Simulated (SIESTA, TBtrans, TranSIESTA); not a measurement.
# Green-function transport: In chain with CO on top of one atom, part 3 of 6

Aim: the current through In chain with CO on top of one atom as the bias grows, with the potential solved under bias. The current runs along the third cell vector; the first and last atoms are layers of the leads.

SIESTA 5.4.2, TranSIESTA 5.4.2 and TBtrans 5.4.2; PBEsol, numerical atomic orbitals (DZP), PseudoDojo norm-conserving files converted to PSML; Green functions with half-infinite leads (the session's first sound run).

So far, transmission at the Fermi level: step 4 (T(E) at 0 V) 1.86; step 6 (bias 0.1 V) 1.87. Also open channels of the lead: step 4 3.00.

## 7. The open system under bias, case first run, bias 0.2 V

This step: PBEsol, numerical atomic orbitals (DZP), PseudoDojo norm-conserving files converted to PSML; open system by non-equilibrium Green functions (TranSIESTA 5.4.2).

The bias moves on to 0.2 V from the last converged density.

File DEV.fdf:

```
SystemLabel DEV
NumberOfAtoms 13
NumberOfSpecies 3
%block ChemicalSpeciesLabel
  1 49 In
  2 6 C
  3 8 O
%endblock ChemicalSpeciesLabel
LatticeConstant 1.0 Ang
%block LatticeVectors
  9.000000 0.000000 0.000000
  0.000000 9.000000 0.000000
  0.000000 0.000000 32.450000
%endblock LatticeVectors
AtomicCoordinatesFormat Ang
%block AtomicCoordinatesAndAtomicSpecies
  4.500000 4.500000 1.475000 1
  4.500000 4.500000 4.425000 1
  4.500000 4.500000 7.375000 1
  4.500000 4.500000 10.325000 1
  4.500000 4.500000 13.275000 1
  4.500000 4.500000 16.225000 1
  6.445700 4.500000 16.225000 2
  7.605700 4.500000 16.225000 3
  4.500000 4.500000 19.175000 1
  4.500000 4.500000 22.125000 1
  4.500000 4.500000 25.075000 1
  4.500000 4.500000 28.025000 1
  4.500000 4.500000 30.975000 1
%endblock AtomicCoordinatesAndAtomicSpecies
XC.Functional GGA
XC.Authors PBEsol
PAO.BasisSize DZP
PAO.EnergyShift 0.01 Ry
PAO.SplitNorm 0.15
Mesh.Cutoff 300 Ry
ElectronicTemperature 300 K
Spin non-polarized
MaxSCFIterations 120
SCF.MustConverge true
SCF.DM.Tolerance 0.002
SCF.H.Tolerance 0.03 eV
TS.SCF.DM.Tolerance 0.0001
TS.SCF.H.Tolerance 3.675e-04 Ry
SCF.Mixer.Method Pulay
SCF.Mixer.Weight 0.1
SCF.Mixer.History 4
WriteMullikenPop 1
%block kgrid.MonkhorstPack
  1 0 0 0.0
  0 1 0 0.0
  0 0 5 0.0
%endblock kgrid.MonkhorstPack
%block TS.Elecs
  Left
  Right
%endblock TS.Elecs
%block TS.Elec.Left
  HS ELEC.TSHS
  DM-init bulk
  chemical-potential Left
  semi-inf-direction -A3
  electrode-position 1
  bulk true
  Eta 0.0001 eV
  Out-of-core true
  tbt.Out-of-core false
%endblock TS.Elec.Left
%block TS.Elec.Right
  HS ELEC.TSHS
  DM-init bulk
  chemical-potential Right
  semi-inf-direction +A3
  electrode-position end -1
  bulk true
  Eta 0.0001 eV
  Out-of-core true
  tbt.Out-of-core false
%endblock TS.Elec.Right
%block TS.ChemPots
  Left
  Right
%endblock TS.ChemPots
%block TS.ChemPot.Left
  mu V/2
  contour.eq
    begin
      C-Left
      T-Left
    end
%endblock TS.ChemPot.Left
%block TS.Contour.C-Left
  part circle
  from -40.0 eV + V/2 to -10 kT + V/2
  points 25
  method g-legendre
%endblock TS.Contour.C-Left
%block TS.Contour.T-Left
  part tail
  from prev to inf
  points 10
  method g-fermi
%endblock TS.Contour.T-Left
%block TS.ChemPot.Right
  mu -V/2
  contour.eq
    begin
      C-Right
      T-Right
    end
%endblock TS.ChemPot.Right
%block TS.Contour.C-Right
  part circle
  from -40.0 eV - V/2 to -10 kT - V/2
  points 25
  method g-legendre
%endblock TS.Contour.C-Right
%block TS.Contour.T-Right
  part tail
  from prev to inf
  points 10
  method g-fermi
%endblock TS.Contour.T-Right
TS.Elecs.Neglect.Principal true
TS.Contours.Eq.Pole 2.5 eV
%block TS.Contours.nEq
  neq
%endblock TS.Contours.nEq
%block TS.Contour.nEq.neq
  part line
  from -|V|/2 - 5 kT to |V|/2 + 5 kT
  delta 0.02 eV
  method mid-rule
%endblock TS.Contour.nEq.neq
SaveElectrostaticPotential true
DM.UseSaveDM true
SolutionMethod transiesta
TS.Voltage 0.2 eV
TS.SCF.dQ.Converge false
TS.Contours.nEq.Eta 0.005 eV
```

On the command line:

```console
$ OMP_NUM_THREADS=1 mpirun -n 4 siesta DEV.fdf > main.scf0.2.out
```

The log of the run:

```text
[...]
initatomlists: Number of atoms, orbitals, and projectors:     13   224   219
siesta: k-grid: Number of k-points = 3
ts: Voltage                                         =    0.2000 Volts
Attempting to read DM, EDM from TSDE file... Succeeded...
InitMesh: MESH = 96 x 96 x 360 = 3317760
[...]
iscf     Eharris(eV)        E_KS(eV)     FreeEng(eV)     dDmax    Ef(eV) dHmax(eV)
[...]
ts-scf:   11   -24848.432444   -24848.430503   -24848.430503  0.000276 -3.385200  0.003480
ts-q:    74.180    38.162     0.819    38.162     0.833 -0.637E-02
[...]
ts-q:    74.180    38.162     0.819    38.162     0.833 -0.622E-02
ts-scf:   14   -24848.432210   -24848.431005   -24848.431005  0.000058 -3.385200  0.001022
[...]
SCF Convergence by DM+H criterion
max |DM_out - DM_in|         :     0.0000577529
max |H_out - H_in|      (eV) :     0.0010215592
     Q(TS) - Q(dev)          :    -0.0062202944
SCF cycle converged after 14 iterations
Total charge                  [Q]  :    152.99378
Excess charge                [dQ]  : -6.22029E-03
siesta:         Total =  -20424.787420
siesta:         Fermi =      -3.385200
dhscf: Vacuum level (max, mean) =    0.341574    0.002823 eV
Job completed
```

Wall time 19 s (4 MPI ranks of Arm Neoverse V2, shared host); peak memory 1.3 GiB.

Electrostatic, mean over the points within 1.5 Å of the atoms' projections. Table of potential energy less that at 0 V, bias 0.2 V by z:

```tsv
z (Å)	potential energy less that at 0 V, bias 0.2 V (eV)
0	0.100
1	0.0973
2	0.0944
3	0.0912
4	0.0882
5	0.0859
6	0.0855
7	0.0901
8	0.0949
9	0.0804
10	0.0781
11	0.0731
12	0.0553
13	0.0381
14	0.0120
15	-0.00326
16	-0.00394
17	-0.00445
18	-0.0135
19	-0.0393
20	-0.0593
21	-0.0808
22	-0.103
23	-0.0990
24	-0.101
25	-0.100
26	-0.0958
27	-0.0937
28	-0.0934
29	-0.0940
30	-0.0954
31	-0.0972
32	-0.0994
```

The open region is not held to a fixed charge; it ends 0.0062 electron under neutrality, which is small.

## 8. Transmission and current under bias, case first run, bias 0.2 V

This step: PBEsol, numerical atomic orbitals (DZP), PseudoDojo norm-conserving files converted to PSML; open system by non-equilibrium Green functions (TBtrans 5.4.2).

File TBT.fdf:

```
TS.Voltage 0.2 eV
%block TBT.k
  1 0 0 0.0
  0 1 0 0.0
  0 0 1 0.0
%endblock TBT.k
%block TBT.Contour.line
  from -2.0125 eV to 2.0125 eV
  delta 0.025 eV
  method mid-rule
%endblock TBT.Contour.line
TBT.T.Bulk true
TBT.DOS.Gf true
TBT.T.Eig 3
TBT.Elecs.Eta 0.0001 eV
TBT.DOS.A true
TBT.Current.Orb true
%include DEV.fdf
```

On the command line:

```console
$ OMP_NUM_THREADS=1 mpirun -n 4 tbtrans TBT.fdf > main.tbt0.2.out
```

The log of the run:

```text
[set-up: chosen lines alone; mixer, timer, moment and ruler lines and repeats of a warning are left out throughout]
                           *  WELCOME TO TBtrans  *
reinit: Reading from file TBT.fdf
reinit: System Label: DEV
tbt: Number of transport k-points = 1
tbt: Electronic temperature (reference)             =  300.0000 K
tbt: Voltage                                        =    0.2000 Volts
tbt:           >> Electrodes <<
tbt: >> Left
tbt:   Chemical shift                               =    0.100000 eV
tbt:   Electronic temperature                       =  300.000000 K
[...]
tbt:   Chemical shift                               =   -0.100000 eV
tbt:   Electronic temperature                       =  300.000000 K
tbt:   Electrode self-energy imaginary Eta          =  0.1000E-03 eV
ts:              >> TBtrans contour <<
 Left principal cell is perfect!
 Right principal cell is perfect!
Region (7): [A]-device
  [ 4 -- 10 ]
  [ 1 -- 3 ]
  [ 4 -- 5 ]
  [ 11 -- 13 ]
  [ 9 -- 10 ]
Region (3): [TRI] device region
tbt: [memory] sum of electrode and sparse: 1.023 MB
tbt: Estimated file size of DEV.TBT.nc: 6.901 MB
[...]
Currents (ensure entire Fermi function window):
Left -> Right, V [V] / I [A]: 0.200000     V / 0.128727E-04 A
Left -> Right, V [V] / P [W]: 0.200000     V / -.108714E-05 W
```

Elapsed: 1.3 s, on 4 MPI ranks; peak memory 0.2 GiB.

One spin; bias 0.2 V; set to 0 where a lead has no channel. Transmission against energy, zero at the mean Fermi level:

```tsv
energy (eV)	transmission
-2.000	0
-1.800	0
-1.600	0
-1.400	0
-1.200	0.652
-1.000	0.808
-0.800	0.830
-0.600	0.845
-0.400	0.855
-0.200	0.891
0.000	1.91
0.075	1.97
0.200	1.92
0.400	1.83
0.600	1.79
0.800	1.81
1.000	1.85
1.200	1.88
1.400	1.89
1.600	1.85
1.800	1.77
2.000	1.66
```

The current is 25.7 μA for both spins, so I/V is 1.66 G0. TBtrans prints one spin, half of that.

## 9. Self-consistent junction under bias, case first run, bias 0.4 V

This step: PBEsol, numerical atomic orbitals (DZP), PseudoDojo norm-conserving files converted to PSML; open system by non-equilibrium Green functions (TranSIESTA 5.4.2).

The bias moves on to 0.4 V from the last converged density.

DEV.fdf, as its differences from that of step 7:

```diff
@@ -137,3 +137,3 @@
 SolutionMethod transiesta
-TS.Voltage 0.2 eV
+TS.Voltage 0.4 eV
 TS.SCF.dQ.Converge false
```

On the command line:

```console
$ OMP_NUM_THREADS=1 mpirun -n 4 siesta DEV.fdf > main.scf0.4.out
```

The log of the run:

```text
[...]
initatomlists: Number of atoms, orbitals, and projectors:     13   224   219
siesta: k-grid: Number of k-points = 3
ts: Voltage                                         =    0.4000 Volts
Attempting to read DM, EDM from TSDE file... Succeeded...
InitMesh: MESH = 96 x 96 x 360 = 3317760
[...]
iscf     Eharris(eV)        E_KS(eV)     FreeEng(eV)     dDmax    Ef(eV) dHmax(eV)
[...]
ts-scf:   18   -24848.448276   -24848.462074   -24848.462074  0.001021 -3.385200  0.018835
ts-q:    74.231    38.162     0.725    38.162     0.826 -0.558E-01
[...]
ts-q:    74.230    38.162     0.725    38.162     0.826 -0.560E-01
ts-scf:   21   -24848.468283   -24848.469117   -24848.469117  0.000047 -3.385200  0.002026
[...]
SCF Convergence by DM+H criterion
max |DM_out - DM_in|         :     0.0000467098
max |H_out - H_in|      (eV) :     0.0020261072
     Q(TS) - Q(dev)          :    -0.0560092937
SCF cycle converged after 21 iterations
Total charge                  [Q]  :    152.94399
Excess charge                [dQ]  : -5.60093E-02
siesta:         Total =  -20424.825531
siesta:         Fermi =      -3.385200
dhscf: Vacuum level (max, mean) =    0.231447   -0.081817 eV
Job completed
```

Wall time 26 s (4 MPI ranks); peak memory 1.4 GiB.

Electrostatic, mean over the points within 1.5 Å of the atoms' projections. Table of potential energy less that at 0 V, bias 0.4 V by z:

```tsv
z (Å)	potential energy less that at 0 V, bias 0.4 V (eV)
0	0.200
2	0.158
4	0.103
6	0.0502
8	5.8e-4
10	-0.340
12	-0.182
14	-0.101
16	-0.108
18	-0.101
20	-0.151
22	-0.203
24	-0.196
26	-0.175
28	-0.161
30	-0.169
32	-0.193
```

The open region is not held to a fixed charge; it ends 0.056 electron under neutrality, which can shift levels. The potential overshoots the leads' levels inside the junction.

## 10. Transmission and current under bias, case first run, bias 0.4 V

This step: PBEsol, numerical atomic orbitals (DZP), PseudoDojo norm-conserving files converted to PSML; open system by non-equilibrium Green functions (TBtrans 5.4.2).

TBT.fdf, as its differences from that of step 8:

```diff
@@ -1,2 +1,2 @@
-TS.Voltage 0.2 eV
+TS.Voltage 0.4 eV
 %block TBT.k
```

On the command line:

```console
$ OMP_NUM_THREADS=1 mpirun -n 4 tbtrans TBT.fdf > main.tbt0.4.out
```

The log of the run:

```text
[set-up: chosen lines alone; mixer, timer, moment and ruler lines and repeats of a warning are left out throughout]
                           *  WELCOME TO TBtrans  *
reinit: Reading from file TBT.fdf
reinit: System Label: DEV
tbt: Number of transport k-points = 1
tbt: Electronic temperature (reference)             =  300.0000 K
tbt: Voltage                                        =    0.4000 Volts
tbt:           >> Electrodes <<
tbt: >> Left
tbt:   Chemical shift                               =    0.200000 eV
tbt:   Electronic temperature                       =  300.000000 K
[...]
tbt:   Chemical shift                               =   -0.200000 eV
tbt:   Electronic temperature                       =  300.000000 K
tbt:   Electrode self-energy imaginary Eta          =  0.1000E-03 eV
ts:              >> TBtrans contour <<
 Left principal cell is perfect!
 Right principal cell is perfect!
Region (7): [A]-device
  [ 4 -- 10 ]
  [ 1 -- 3 ]
  [ 4 -- 5 ]
  [ 11 -- 13 ]
  [ 9 -- 10 ]
Region (3): [TRI] device region
tbt: [memory] sum of electrode and sparse: 1.023 MB
tbt: Estimated file size of DEV.TBT.nc: 6.901 MB
[...]
Currents (ensure entire Fermi function window):
Left -> Right, V [V] / I [A]: 0.400000     V / 0.180698E-04 A
Left -> Right, V [V] / P [W]: 0.400000     V / -.298391E-05 W
```

It took 1.4 s on 4 MPI ranks; peak memory 0.2 GiB.

One spin; bias 0.4 V; set to 0 where a lead has no channel. Transmission against energy, zero at the mean Fermi level:

```tsv
energy (eV)	transmission
-2.000	0
-1.800	0
-1.600	0
-1.400	0
-1.200	0
-1.000	0.689
-0.800	0.781
-0.600	0.819
-0.400	0.843
-0.200	0.893
-0.175	0.893
0.000	0.892
0.200	1.63
0.400	1.56
0.600	1.60
0.800	1.72
1.000	1.87
1.200	1.98
1.325	2.00
1.400	2.00
1.600	1.91
1.800	1.76
2.000	1.60
```

The current is 36.1 μA for both spins, so I/V is 1.17 G0. TBtrans prints one spin, half of that. It rests on the potential of the step before, which overshoots the leads' levels, so it shares that doubt.

## 11. Transmission and current under bias, case first run, bias 0.7 V

The self-consistent run for this step, of the same form as before, is left out; it ended after 20 cycles with 0.092 electron out of balance. Its potential overshoots the leads' levels.

TBT.fdf, as its differences from that of step 10:

```diff
@@ -1,2 +1,2 @@
-TS.Voltage 0.4 eV
+TS.Voltage 0.7 eV
 %block TBT.k
```

On the command line:

```console
$ OMP_NUM_THREADS=1 mpirun -n 4 tbtrans TBT.fdf > main.tbt0.7.out
```

The log of the run:

```text
[set-up: chosen lines alone; mixer, timer, moment and ruler lines and repeats of a warning are left out throughout]
                           *  WELCOME TO TBtrans  *
reinit: Reading from file TBT.fdf
reinit: System Label: DEV
tbt: Number of transport k-points = 1
tbt: Electronic temperature (reference)             =  300.0000 K
tbt: Voltage                                        =    0.7000 Volts
tbt:           >> Electrodes <<
tbt: >> Left
tbt:   Chemical shift                               =    0.350000 eV
tbt:   Electronic temperature                       =  300.000000 K
[...]
tbt:   Chemical shift                               =   -0.350000 eV
tbt:   Electronic temperature                       =  300.000000 K
tbt:   Electrode self-energy imaginary Eta          =  0.1000E-03 eV
ts:              >> TBtrans contour <<
 Left principal cell is perfect!
 Right principal cell is perfect!
Region (7): [A]-device
  [ 4 -- 10 ]
  [ 1 -- 3 ]
  [ 4 -- 5 ]
  [ 11 -- 13 ]
  [ 9 -- 10 ]
Region (3): [TRI] device region
tbt: [memory] sum of electrode and sparse: 1.023 MB
tbt: Estimated file size of DEV.TBT.nc: 6.901 MB
[...]
Currents (ensure entire Fermi function window):
Left -> Right, V [V] / I [A]: 0.700000     V / 0.254903E-04 A
Left -> Right, V [V] / P [W]: 0.700000     V / -.819882E-05 W
```

Wall time 1.3 s (4 MPI ranks); peak memory 0.2 GiB.

One spin; bias 0.7 V; set to 0 where a lead has no channel. Transmission against energy, zero at the mean Fermi level:

energy (eV), transmission and a bar:
```
   -2.000       0.00 
   -1.800       0.00 
   -1.650       0.17 ##
   -1.600       0.00 
   -1.400       0.00 
   -1.200       0.00 
   -1.000       0.00 
   -0.800       0.69 ##########
   -0.600       0.78 ###########
   -0.400       0.86 ############
   -0.300       0.87 #############
   -0.200       0.55 ########
    0.000       0.90 #############
    0.200       1.02 ###############
    0.400       1.35 ###################
    0.600       1.54 ######################
    0.800       1.78 ##########################
    1.000       2.00 #############################
    1.200       2.09 ##############################
    1.225       2.10 ##############################
    1.400       2.03 #############################
    1.600       1.83 ##########################
    1.800       1.63 #######################
    2.000       1.47 #####################
```

The current is 51.0 μA for both spins, so I/V is 0.940 G0. TBtrans prints one spin, half of that. It rests on the potential of the step before, which overshoots the leads' levels, so it shares that doubt.

## 12. The I-V curve, case first run

This step: PBEsol, numerical atomic orbitals (DZP), PseudoDojo norm-conserving files converted to PSML; open system by non-equilibrium Green functions (SIESTA post-processed).

The currents of all voltages are gathered, beside the estimate that a fixed zero-bias T(E) would give.

Current through one cell, both spins against bias:

```tsv
bias (V)	self-consistent (μA)	from the zero-bias transmission (μA)
0.000	0	0
0.100	14.1	14.2
0.200	25.7	27.9
0.400	36.1	51.7
0.700	51.0	83.5
```

## 13. The open system under bias, case bias reversed, bias -0.1 V

This step: PBEsol, numerical atomic orbitals (DZP), PseudoDojo norm-conserving files converted to PSML; open system by non-equilibrium Green functions (TranSIESTA 5.4.2).

The bias is reversed, starting again from a zero-bias density: -0.1 V.

DEV.fdf, as its differences from that of step 9:

```diff
@@ -137,3 +137,3 @@
 SolutionMethod transiesta
-TS.Voltage 0.4 eV
+TS.Voltage -0.1 eV
 TS.SCF.dQ.Converge false
```

On the command line:

```console
$ OMP_NUM_THREADS=1 mpirun -n 4 siesta DEV.fdf > reverse.scf-0.1.out
```

The log of the run:

```text
[...]
initatomlists: Number of atoms, orbitals, and projectors:     13   224   219
siesta: k-grid: Number of k-points = 3
ts: Voltage                                         =   -0.1000 Volts
Attempting to read DM, EDM from TSDE file... Succeeded...
InitMesh: MESH = 96 x 96 x 360 = 3317760
[...]
iscf     Eharris(eV)        E_KS(eV)     FreeEng(eV)     dDmax    Ef(eV) dHmax(eV)
[...]
ts-scf:   14   -24848.462104   -24848.461524   -24848.461524  0.000157 -3.385200  0.003946
ts-q:    74.174    38.162     0.834    38.162     0.827 -0.230E-02
[...]
ts-q:    74.174    38.162     0.834    38.162     0.827 -0.223E-02
ts-scf:   17   -24848.459822   -24848.460997   -24848.460997  0.000075 -3.385200  0.001450
[...]
SCF Convergence by DM+H criterion
max |DM_out - DM_in|         :     0.0000749632
max |H_out - H_in|      (eV) :     0.0014504153
     Q(TS) - Q(dev)          :    -0.0022294292
SCF cycle converged after 17 iterations
Total charge                  [Q]  :    152.99777
Excess charge                [dQ]  : -2.22943E-03
siesta:         Total =  -20424.817412
siesta:         Fermi =      -3.385200
dhscf: Vacuum level (max, mean) =    0.355275    0.009862 eV
Job completed
```

The job ended after 22 s (4 MPI ranks; peak memory 1.3 GiB).

Electrostatic, mean over the points within 1.5 Å of the atoms' projections. Potential energy less that at 0 V, bias -0.1 V against z:

z (Å), potential energy less that at 0 V, bias -0.1 V (eV) and a bar from the least value:
```
        0    -0.0500 
        1    -0.0489 #
        2    -0.0480 #
        3    -0.0471 #
        4    -0.0465 ##
        5    -0.0463 ##
        6    -0.0469 #
        7    -0.0490 #
        8    -0.0516 
        9    -0.0489 #
       10    -0.0502 
       11    -0.0451 ##
       12    -0.0336 #####
       13    -0.0246 ########
       14    -0.0116 ############
       15    -0.0020 ###############
       16     0.0012 ################
       17     0.0018 ################
       18     0.0057 #################
       19     0.0183 #####################
       20     0.0280 ########################
       21     0.0363 ##########################
       22     0.0444 ############################
       23     0.0435 ############################
       24     0.0480 #############################
       25     0.0489 ##############################
       26     0.0457 #############################
       27     0.0448 #############################
       28     0.0452 #############################
       29     0.0462 #############################
       30     0.0474 #############################
       31     0.0486 ##############################
       32     0.0498 ##############################
```

The open region is not held to a fixed charge; it ends 0.0022 electron under neutrality, which is small.

(Part 3 of 6 ends here.)

[Logs are printed without paths, hosts, clocks, repeated set-up lines and the standing remarks that a program may print on its own settings, such as how far it seeks lower states.]

[Hosts, paths, dates, database ids (printed as entryN), source tags and the programs' standing remarks are cut or masked in the printed files.]

[The hand estimate by Mott's formula is printed only where it lies within 25 % of the full integral.]
